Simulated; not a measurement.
# Simulated STM of Cr(100)-(3x1) missing row

Wanted: filled- and empty-state images of Cr(100)-(3x1) missing row.

Method: plane-wave DFT, PBE-D3(BJ), built-in PAW, in the first sound run; inputs show where later runs differ.

This is a report of a sequence of runs, with most program output left out.

### Step 1. Set-up

The cell holds 14 atoms: 14 Cr. Cell: a = 8.640 Å, b = 2.880 Å, c = 22.760 Å, α = 90.0°, β = 90.0°, γ = 90.0°. Vacuum lies along c.

### Step 2. Relaxing the slab

The structure is relaxed first, because levels and dipoles at a surface follow the positions of the outer atoms.

Contents of input.yaml:

```yaml
crystal:
  lattice:
    - [8.64, 0.0, 0.0]
    - [0.0, 2.88, 0.0]
    - [0.0, 0.0, 22.76]
  atoms:
    - { symbol: Cr, position: [0.0, 0.0, 0.3734622144], spin: 2.0 }
    - { symbol: Cr, position: [0.33333333, 0.0, 0.3734622144], spin: 2.0 }
    - { symbol: Cr, position: [0.66666667, 0.0, 0.3734622144], spin: 2.0 }
    - { symbol: Cr, position: [0.16666667, 0.5, 0.4367311072], spin: -2.0 }
    - { symbol: Cr, position: [0.5, 0.5, 0.4367311072], spin: -2.0 }
    - { symbol: Cr, position: [0.83333333, 0.5, 0.4367311072], spin: -2.0 }
    - { symbol: Cr, position: [0.0, 0.0, 0.5], spin: 2.0 }
    - { symbol: Cr, position: [0.33333333, 0.0, 0.5], spin: 2.0 }
    - { symbol: Cr, position: [0.66666667, 0.0, 0.5], spin: 2.0 }
    - { symbol: Cr, position: [0.16666667, 0.5, 0.5632688928], spin: -2.0 }
    - { symbol: Cr, position: [0.5, 0.5, 0.5632688928], spin: -2.0 }
    - { symbol: Cr, position: [0.83333333, 0.5, 0.5632688928], spin: -2.0 }
    - { symbol: Cr, position: [0.0, 0.0, 0.6265377856], spin: 2.0 }
    - { symbol: Cr, position: [0.33333333, 0.0, 0.6265377856], spin: 2.0 }
magnetization:
  spin_polarized: true
kpoints:
  mp_grid: { grid: [4, 10, 1] }
hamiltonian:
  xc: pbe
  dispersion: d3bj
scf:
  occupations: { method: fermi_dirac, width: 0.1 }
  convergence: { dr2_threshold: 1.0e-08 }
efield:
  axis: 3
  dipole_correction: true
  ramp_position: 0.97
  ramp_width: 0.06
relax:
  f_tol: 0.015
  max_steps: 90
  constraints: [{ sites: [0, 1, 2, 3, 4, 5] }]
output:
  write_potential: true
  write_density: true
  volumetric_format: npy
```

On the command line:

```console
$ dft run input.yaml --threads 4 --pin off --max-ram 12288MiB --backend cpu --events-out ev --progress --plain --runs-dir out
```

Elapsed: 38 min, on 4 threads of Arm Neoverse V1, shared host; peak memory 2.8 GiB.

Relaxation path:

| step | energy less that of the first step (eV) | largest force component (eV/Å) |
| --- | --- | --- |
| 1 | 0.0000 | 1.5921 |
| 2 | 0.1528 | 0.8337 |
| 3 | 0.0117 | 0.7086 |
| 4 | -0.0182 | 0.6722 |
| 5 | -0.0383 | 0.5945 |
| 6 | -0.0798 | 0.2265 |
| 7 | 0.0414 | 8.1661 |
| 8 | -0.0864 | 0.2326 |
| 9 | 0.2481 | 0.6137 |
| 10 | -0.0790 | 1.6222 |
| 11 | -0.0908 | 0.1741 |
| 12 | -0.0075 | 6.4936 |
| 13 | -0.0915 | 0.1539 |
| 14 | -0.0083 | 6.4476 |
| 15 | -0.0918 | 0.1473 |
| 16 | -0.0842 | 1.1221 |
| 17 | -0.0922 | 0.1079 |
| 18 | -0.0869 | 0.8303 |
| 19 | -0.0924 | 0.0705 |
| 20 | -0.0925 | 0.0203 |
| 21 | -0.0926 | 0.0120 |

Relaxation steps 2, 3, 7, 9, 10, 12, 14, 16 and 1 more were tried and not accepted.

The run keeps the 4 symmetry operations that it works with, so distortions that break them were not tested.

The atoms that moved most (Å):

| atom | dx | dy | dz | length |
| --- | --- | --- | --- | --- |
| Cr14 | 0.085 | 0.000 | -0.099 | 0.131 |
| Cr13 | -0.085 | 0.000 | -0.099 | 0.131 |
| Cr10 | 0.000 | 0.000 | 0.020 | 0.020 |
| Cr11 | 0.012 | 0.000 | -0.012 | 0.018 |
| Cr12 | -0.012 | 0.000 | -0.012 | 0.018 |
| Cr9 | 0.000 | 0.000 | 0.013 | 0.013 |
| Cr8 | 0.006 | 0.000 | -0.008 | 0.010 |
| Cr7 | -0.006 | 0.000 | -0.008 | 0.010 |

This step gave:

```
energy at zero smearing        : -47282.9987 eV
total moment                   : 8.232 μB
work function, upper face      : 3.743 eV
work function, lower face      : 3.700 eV
dipole along the normal        : -0.005891 e·Å
step between the vacuum levels : 0.04285 eV
```

Site moment by atom:

```
atom  site moment (μB)
 Cr1              2.62
 Cr2              2.62
 Cr3              2.66
 Cr4             -1.58
 Cr5             -1.60
 Cr6             -1.60
 Cr7              1.32
 Cr8              1.32
 Cr9              1.50
Cr10             -1.61
Cr11             -1.86
Cr12             -1.86
Cr13              2.44
Cr14              2.44
```

The relaxation took 21 steps and lowered the energy by 0.093 eV; the largest force on the free atoms ends at 0.012 eV/Å.

The work function of the upper face is 3.74 eV.

### Step 3. Images and spectra

This step: plane-wave DFT, PBE-D3(BJ), built-in PAW; Tersoff-Hamann images.

In the Tersoff-Hamann model the current follows the density of the states between the Fermi level and the bias, at the tip's place. That density is a faint tail, so the mesh is dense, empty bands are added and converged tightly, and narrow windows give the spectrum.

Contents of input.yaml:

```yaml
crystal:
  lattice:
    - [8.64, 0.0, 0.0]
    - [0.0, 2.88, 0.0]
    - [0.0, 0.0, 22.76]
  atoms:
    - { symbol: Cr, position: [1.7e-09, 0.0, 0.3734622144], spin: 2.0 }
    - { symbol: Cr, position: [0.3333333317, 0.0, 0.3734622144], spin: 2.0 }
    - { symbol: Cr, position: [0.6666666667, 0.0, 0.3734622144], spin: 2.0 }
    - { symbol: Cr, position: [0.1666666667, 0.5, 0.4367311072], spin: -2.0 }
    - { symbol: Cr, position: [0.5000000017, 0.5, 0.4367311072], spin: -2.0 }
    - { symbol: Cr, position: [0.8333333317, 0.5, 0.4367311072], spin: -2.0 }
    - { symbol: Cr, position: [-0.0006635385, 0.0, 0.4996582413], spin: 2.0 }
    - { symbol: Cr, position: [0.3339968718, 0.0, 0.4996582413], spin: 2.0 }
    - { symbol: Cr, position: [0.6666666667, 0.0, 0.5005789001], spin: 2.0 }
    - { symbol: Cr, position: [0.1666666667, 0.5, 0.5641394203], spin: -2.0 }
    - { symbol: Cr, position: [0.5014275093, 0.5, 0.5627218805], spin: -2.0 }
    - { symbol: Cr, position: [0.831905824, 0.5, 0.5627218805], spin: -2.0 }
    - { symbol: Cr, position: [-0.0098571816, 0.0, 0.6221863528], spin: 2.0 }
    - { symbol: Cr, position: [0.3431905149, 0.0, 0.6221863528], spin: 2.0 }
magnetization:
  spin_polarized: true
kpoints:
  mp_grid: { grid: [8, 20, 1] }
hamiltonian:
  xc: pbe
  dispersion: d3bj
scf:
  occupations: { method: fermi_dirac, width: 0.05 }
  convergence: { dr2_threshold: 1.0e-09 }
  n_extra_bands: 28
efield:
  axis: 3
  dipole_correction: true
  ramp_position: 0.97
  ramp_width: 0.06
output:
  band_densities:
    - { e_range: [-0.2, 0] }
    - { e_range: [-0.7, 0] }
    - { e_range: [-1.5, 0] }
    - { e_range: [0, 0.2] }
    - { e_range: [0, 0.7] }
    - { e_range: [0, 1.5] }
    - { e_range: [-2.0, -1.8] }
    - { e_range: [-1.8, -1.6] }
    - { e_range: [-1.6, -1.4] }
    - { e_range: [-1.4, -1.2] }
    - { e_range: [-1.2, -1.0] }
    - { e_range: [-1.0, -0.8] }
    - { e_range: [-0.8, -0.6] }
    - { e_range: [-0.6, -0.4] }
    - { e_range: [-0.4, -0.2] }
    - { e_range: [0.2, 0.4] }
    - { e_range: [0.4, 0.6] }
    - { e_range: [0.6, 0.8] }
    - { e_range: [0.8, 1.0] }
    - { e_range: [1.0, 1.2] }
    - { e_range: [1.2, 1.4] }
    - { e_range: [1.4, 1.6] }
    - { e_range: [1.6, 1.8] }
    - { e_range: [1.8, 2.0] }
  band_residual_tolerance: 0.0001
  dos: { projected: true, e_range: [-5, 4] }
  write_potential: true
  write_density: true
  volumetric_format: npy
```

The job ended after 18 min (4 threads; peak memory 7.4 GiB).

Numbers from this step:

| Item | Value |
| --- | --- |
| energy at zero smearing | -47283.0116 eV |
| total moment | 8.275 μB |
| work function, upper face | 3.727 eV |
| work function, lower face | 3.685 eV |
| dipole along the normal | -0.005761 e·Å |
| decay constant at -0.2 V | 0.9690 Å⁻¹ |
| decay constant at -0.7 V | 0.9861 Å⁻¹ |
| decay constant at -1.5 V | 1.018 Å⁻¹ |
| decay constant at +0.2 V | 1.019 Å⁻¹ |
| decay constant at +0.7 V | 1.010 Å⁻¹ |
| decay constant at +1.5 V | 0.9143 Å⁻¹ |
| step between the vacuum levels | 0.04190 eV |

Tip height over the top atom over a1 and a2. Constant current at the density 8.356e-04 e/Å^3, sample bias +0.7 V, tip polarisation 0.4 along the up spin.

Ten even steps from '0' (2.15 Å) to '9' (3.23 Å):
```
999888889999998754200024578999
999888889999998754200024578999
999888889999998754200024578999
999888889999988754200024578899
998887888999988754200024578899
998877788999988653200023568899
998877788999987653200023567899
998877788999987653200023567899
988877788899987653200023567899
988877788899987653200023567899
988877788899987653200023567899
998877788999987653200023567899
998877788999987653200023567899
998877788999988653200023568899
998887888999988754200024578899
999888889999988754200024578899
999888889999998754200024578999
999888889999998754200024578999
999888889999998754200024578999
999888889999998754200024578999
```
Columns: a1 from 0 to 0.967; rows upwards: a2 from 0 to 0.95.

Tip height over the top atom over a1 and a2. Constant current at the density 1.420e-05 e/Å^3, sample bias +0.7 V, tip polarisation 0.4 along the up spin.

Values in Å, 12 rows by 16 columns, each cell a mean:
```
5.11 5.08 5.06 5.06 5.09 5.11 5.10 5.04 4.93 4.80 4.70 4.71 4.82 4.95 5.05 5.10
5.10 5.08 5.05 5.06 5.08 5.11 5.10 5.04 4.93 4.80 4.70 4.71 4.82 4.95 5.05 5.10
5.10 5.08 5.05 5.05 5.08 5.10 5.09 5.04 4.93 4.80 4.70 4.71 4.82 4.95 5.05 5.10
5.10 5.07 5.05 5.05 5.08 5.10 5.09 5.04 4.93 4.80 4.70 4.71 4.82 4.94 5.04 5.09
5.10 5.07 5.04 5.04 5.07 5.10 5.09 5.03 4.93 4.80 4.70 4.71 4.81 4.94 5.04 5.09
5.09 5.07 5.04 5.04 5.07 5.10 5.09 5.03 4.93 4.79 4.70 4.71 4.81 4.94 5.04 5.09
5.09 5.07 5.04 5.04 5.07 5.10 5.09 5.03 4.93 4.79 4.70 4.71 4.81 4.94 5.04 5.09
5.10 5.07 5.04 5.05 5.07 5.10 5.09 5.04 4.93 4.80 4.70 4.71 4.82 4.94 5.04 5.09
5.10 5.07 5.05 5.05 5.08 5.10 5.09 5.04 4.93 4.80 4.70 4.71 4.82 4.95 5.04 5.10
5.10 5.08 5.05 5.05 5.08 5.10 5.09 5.04 4.93 4.80 4.70 4.71 4.82 4.95 5.05 5.10
5.11 5.08 5.06 5.06 5.09 5.11 5.10 5.04 4.93 4.80 4.70 4.71 4.82 4.95 5.05 5.10
5.11 5.08 5.06 5.06 5.09 5.11 5.10 5.04 4.93 4.80 4.70 4.71 4.82 4.95 5.05 5.10
```
Columns: a1 from 0 to 0.967; rows upwards: a2 from 0 to 0.95.

Tip height over the top atom over a1 and a2. Constant current at the density 3.358e-06 e/Å^3, sample bias -0.2 V.

Values in Å, 12 rows by 16 columns, each cell a mean:
```
5.17 5.23 5.26 5.25 5.22 5.16 5.06 4.92 4.71 4.49 4.32 4.34 4.52 4.74 4.93 5.07
5.17 5.23 5.26 5.25 5.22 5.16 5.06 4.92 4.71 4.49 4.32 4.34 4.52 4.74 4.93 5.07
5.17 5.23 5.26 5.25 5.22 5.16 5.06 4.92 4.71 4.49 4.32 4.34 4.52 4.74 4.93 5.07
5.17 5.23 5.26 5.25 5.22 5.16 5.06 4.92 4.71 4.49 4.32 4.34 4.52 4.74 4.93 5.07
5.17 5.23 5.25 5.25 5.22 5.16 5.06 4.92 4.71 4.49 4.32 4.34 4.52 4.74 4.93 5.07
5.17 5.23 5.25 5.25 5.22 5.16 5.06 4.92 4.71 4.49 4.32 4.34 4.52 4.74 4.93 5.07
5.17 5.23 5.25 5.25 5.22 5.16 5.06 4.91 4.71 4.49 4.32 4.34 4.52 4.74 4.93 5.07
5.17 5.23 5.25 5.25 5.22 5.16 5.06 4.92 4.71 4.49 4.32 4.34 4.52 4.74 4.93 5.07
5.17 5.23 5.26 5.25 5.22 5.16 5.06 4.92 4.71 4.49 4.32 4.34 4.52 4.74 4.93 5.07
5.17 5.23 5.26 5.25 5.22 5.16 5.06 4.92 4.71 4.49 4.32 4.34 4.52 4.74 4.93 5.07
5.17 5.23 5.26 5.25 5.22 5.16 5.06 4.92 4.71 4.49 4.32 4.34 4.52 4.74 4.93 5.07
5.17 5.23 5.26 5.25 5.22 5.16 5.06 4.92 4.71 4.49 4.32 4.34 4.52 4.74 4.93 5.07
```
Columns: a1 from 0 to 0.967; rows upwards: a2 from 0 to 0.95.

Tip height over the top atom over a1 and a2. Constant current at the density 1.012e-05 e/Å^3, sample bias -1.5 V.

Values in Å, 12 rows by 16 columns, each cell a mean:
```
5.14 5.19 5.21 5.21 5.18 5.13 5.05 4.94 4.79 4.63 4.53 4.54 4.66 4.81 4.95 5.06
5.14 5.19 5.21 5.21 5.18 5.13 5.05 4.94 4.79 4.64 4.53 4.54 4.66 4.81 4.95 5.06
5.14 5.19 5.21 5.21 5.19 5.13 5.05 4.94 4.79 4.64 4.53 4.54 4.66 4.81 4.95 5.06
5.14 5.19 5.21 5.21 5.19 5.13 5.05 4.94 4.79 4.64 4.53 4.54 4.66 4.81 4.96 5.07
5.15 5.19 5.21 5.21 5.19 5.14 5.06 4.94 4.79 4.64 4.53 4.54 4.66 4.81 4.96 5.07
5.15 5.19 5.21 5.21 5.19 5.14 5.06 4.94 4.79 4.64 4.53 4.54 4.66 4.82 4.96 5.07
5.15 5.19 5.21 5.21 5.19 5.14 5.06 4.94 4.79 4.64 4.53 4.54 4.66 4.81 4.96 5.07
5.14 5.19 5.21 5.21 5.19 5.14 5.06 4.94 4.79 4.64 4.53 4.54 4.66 4.81 4.96 5.07
5.14 5.19 5.21 5.21 5.19 5.13 5.05 4.94 4.79 4.64 4.53 4.54 4.66 4.81 4.95 5.07
5.14 5.19 5.21 5.21 5.19 5.13 5.05 4.94 4.79 4.64 4.53 4.54 4.66 4.81 4.95 5.06
5.14 5.19 5.21 5.21 5.18 5.13 5.05 4.94 4.79 4.64 4.53 4.54 4.66 4.81 4.95 5.06
5.14 5.19 5.21 5.21 5.18 5.13 5.05 4.94 4.79 4.63 4.53 4.54 4.66 4.81 4.95 5.06
```
Columns: a1 from 0 to 0.967; rows upwards: a2 from 0 to 0.95.

Density over a1 and a2. Constant height 5 Å over the top atom, sample bias +0.2 V.

Ten even steps from '_' (2.04 × 1e-6 e/Å³) to '@' (3.79 × 1e-6 e/Å³):
```
@@@@%%%%######%%%%@@@@@@@@%%##++--::..______..::--++##%%@@@@
@@@@%%%%######%%%%@@@@@@@@%%##++--::..______..::--++##%%@@@@
@@@@%%%%######%%%%@@@@@@@@%%##++--::..______..::--++##%%@@@@
@@@@%%##########%%@@@@@@@@%%##++--::..______..::--++##%%@@@@
@@@@%%##########%%@@@@@@@@%%##++--::..______..::--++##%%@@@@
@@@@%%##########%%@@@@@@@@%%##++--::..______..::--++##%%@@@@
@@@@%%##########%%@@@@@@@@%%##++--::..______..::--++##%%@@@@
@@@@%%##########%%@@@@@@@@%%##++--::..______..::--++##%%@@@@
@@@@%%####**####%%@@@@@@@@%%##++--::..______..::--++##%%@@@@
@@@@%%####**####%%@@@@@@@@%%##++--::..______..::--++##%%@@@@
@@@@%%####**####%%@@@@@@@@%%##++--::..______..::--++##%%@@@@
@@@@%%##########%%@@@@@@@@%%##++--::..______..::--++##%%@@@@
@@@@%%##########%%@@@@@@@@%%##++--::..______..::--++##%%@@@@
@@@@%%##########%%@@@@@@@@%%##++--::..______..::--++##%%@@@@
@@@@%%##########%%@@@@@@@@%%##++--::..______..::--++##%%@@@@
@@@@%%##########%%@@@@@@@@%%##++--::..______..::--++##%%@@@@
@@@@%%%%######%%%%@@@@@@@@%%##++--::..______..::--++##%%@@@@
@@@@%%%%######%%%%@@@@@@@@%%##++--::..______..::--++##%%@@@@
@@@@%%%%######%%%%@@@@@@@@%%##++--::..______..::--++##%%@@@@
@@@@%%%%######%%%%@@@@@@@@%%##++--::..______..::--++##%%@@@@
```
Columns: a1 from 0 to 0.967; rows upwards: a2 from 0 to 0.95.

The local density of states 4 A over the top atom by energy, zero at the Fermi level; values in e/(Å³ eV):

| energy (eV) | mean over the cell | over Cr (atom 13) |
| --- | --- | --- |
| -1.90 | 6.2e-6 | 8.6e-6 |
| -1.70 | 1.1e-5 | 1.2e-5 |
| -1.50 | 2.0e-5 | 2.5e-5 |
| -1.30 | 1.8e-5 | 2.0e-5 |
| -1.10 | 1.9e-5 | 2.4e-5 |
| -0.90 | 1.9e-5 | 2.4e-5 |
| -0.70 | 4.0e-5 | 5.0e-5 |
| -0.50 | 4.5e-5 | 5.5e-5 |
| -0.30 | 1.3e-4 | 1.8e-4 |
| -0.10 | 1.2e-4 | 1.8e-4 |
| 0.10 | 1.2e-4 | 1.7e-4 |
| 0.30 | 1.4e-4 | 1.9e-4 |
| 0.50 | 1.2e-4 | 1.7e-4 |
| 0.70 | 2.1e-4 | 3.1e-4 |
| 0.90 | 3.2e-4 | 4.6e-4 |
| 1.10 | 2.0e-4 | 2.7e-4 |
| 1.30 | 2.3e-4 | 3.2e-4 |
| 1.50 | 4.0e-4 | 4.8e-4 |

Table of spin polarisation of the vacuum states at 4 A by energy, zero at the Fermi level:

```csv
energy (eV),mean over the cell,over Cr (atom 13)
-1.90,0.692,0.798
-1.70,0.378,0.712
-1.50,0.864,0.909
-1.30,0.844,0.856
-1.10,0.462,0.462
-0.90,0.459,0.470
-0.70,0.504,0.596
-0.50,0.182,0.212
-0.30,0.842,0.893
-0.10,0.863,0.913
0.10,0.785,0.823
0.30,0.800,0.831
0.50,0.348,0.380
0.70,-0.337,-0.278
0.90,-0.645,-0.646
1.10,-0.703,-0.725
1.30,-0.724,-0.755
1.50,-0.806,-0.821
```

States from 0 to 1.5 eV. Table of planar mean of the window's density by height over the top atom:

| height over the top atom (Å) | planar mean of the window's density (e/Å³) |
| --- | --- |
| 1.50 | 0.0220 |
| 1.75 | 0.0151 |
| 2.00 | 0.0101 |
| 2.25 | 0.00666 |
| 2.50 | 0.00434 |
| 2.75 | 0.00281 |
| 3.00 | 0.00181 |
| 3.25 | 0.00116 |
| 3.50 | 7.4e-4 |
| 3.75 | 4.7e-4 |
| 4.00 | 3.0e-4 |
| 4.25 | 1.9e-4 |
| 4.50 | 1.2e-4 |
| 4.75 | 7.4e-5 |
| 5.00 | 4.7e-5 |
| 5.25 | 2.9e-5 |
| 5.50 | 1.8e-5 |
| 5.75 | 1.2e-5 |
| 6.00 | 7.3e-6 |
| 6.25 | 4.6e-6 |
| 6.50 | 2.9e-6 |
| 6.75 | 1.9e-6 |
| 7.00 | 1.2e-6 |

Projected DOS per atom over height of the atomic layer and energy from the Fermi level. Layers: Cr3 Cr3 Cr3 Cr3 Cr2 from below.

Ten even steps from '_' (0.11 states/eV) to '@' (3.68 states/eV), each cell a mean:
```
==********
**%%@@##**
========--
--....::::
::......::
::__....::
::__....--
--::::--++
**==--====
**==--==++
==----==**
======++==
====++++==
--==--==--
--==------
::----::::
::----::..
..::--::..
__..::..__
__________
__________
__________
```
Columns: height of the atomic layer (Å) from 8.5 to 14.2; rows upwards: energy from the Fermi level (eV) from -4.97 to 1.68.

Spin density in the ca plane at fractional y = 0.000, with atoms of Cr within 0.2 Å of it.

Ten even steps from '0' (0.0 e/Å³) to '9' (3.7 e/Å³), each cell a mean:
```
00000000000001463000002310000266200000000000
00000000000000111000000000000022100000000000
00000000000000000000000000000000000000000000
00000000000000000000000000000000000000000000
00000000000000000000000000000000000000000000
00000000000000110000000000000000000000000000
00000000000001353000002310000000000000000000
00000000000001595100003520000000000000000000
00000000000001342000001210000000000000000000
00000000000000000000000000000000000000000000
00000000000000000000000000000000000000000000
00000000000000000000000000000000000000000000
00000000000000000000000000000000000000000000
00000000000000121000000100000123100000000000
00000000000001484000002420000277200000000000
00000000000001584100002420000266200000000000
00000000000000221000001100000011000000000000
00000000000000000000000000000000000000000000
00000000000000000000000000000000000000000000
00000000000000000000000000000000000000000000
00000000000000000000000000000000000000000000
00000000000000232000001110000122100000000000
00000000000001595100003420000267200000000000
```
Columns run along c (16.0 Å, from fractional 0.14 to 0.84 of the cell), rows up along a (8.6 Å). Atoms in or near the plane, at fractional coordinates: Cr at (0.37, 0.00), Cr at (0.37, 0.33), Cr at (0.37, 0.67), Cr at (0.50, 0.00), Cr at (0.50, 0.33), Cr at (0.50, 0.67), Cr at (0.62, 0.99), Cr at (0.62, 0.34).

Band density in the ca plane at fractional y = 0.000, with atoms of Cr within 0.2 Å of it.

Ten steps, logarithmic in the rise over the least value, from '0' (0.00 Å⁻³) to '9' (0.14 Å⁻³), each cell a mean:
```
00000000012346798521357864213688754211000000
00000000011233464211124532111355443210000000
00000000001222333211112211112232222110000000
00000000001122333221112211111221111100000000
00000000001122332211112211111111110000000000
00000000001223454211123432100111000000000000
00000000001235787411236753110000000000000000
00000000001235898511247864210000000000000000
00000000001234676311235653110000000000000000
00000000001223443211123321100111100000000000
00000000001122332211112211111111110000000000
00000000001122333221112211112222111100000000
00000000001222343211112321111232222110000000
00000000011234565311224542111355543210000000
00000000012346898622357875214788754211000000
00000000012346898622357875324788643211000000
00000000011234675311235643212345333211000000
00000000011223343211112321110112222211000000
00000000011222333221111111110111122110000000
00000000011222333221111211110111122110000000
00000000011233343211122321111122222211000000
00000000012345676421235653212455333211000000
00000000012357899622368875324788653211000000
```
Columns run along c (16.0 Å, from fractional 0.14 to 0.84 of the cell), rows up along a (8.6 Å). Atoms in or near the plane, at fractional coordinates: Cr at (0.37, 0.00), Cr at (0.37, 0.33), Cr at (0.37, 0.67), Cr at (0.50, 0.00), Cr at (0.50, 0.33), Cr at (0.50, 0.67), Cr at (0.62, 0.99), Cr at (0.62, 0.34).

[end of part 1 of 2]

[Logs are printed without paths, hosts, clocks, repeated set-up lines and the standing remarks that a program may print on its own settings, such as how far it seeks lower states.]

[Hosts, paths, dates, database ids (printed as entryN), source tags and the programs' standing remarks are cut or masked in the printed files.]
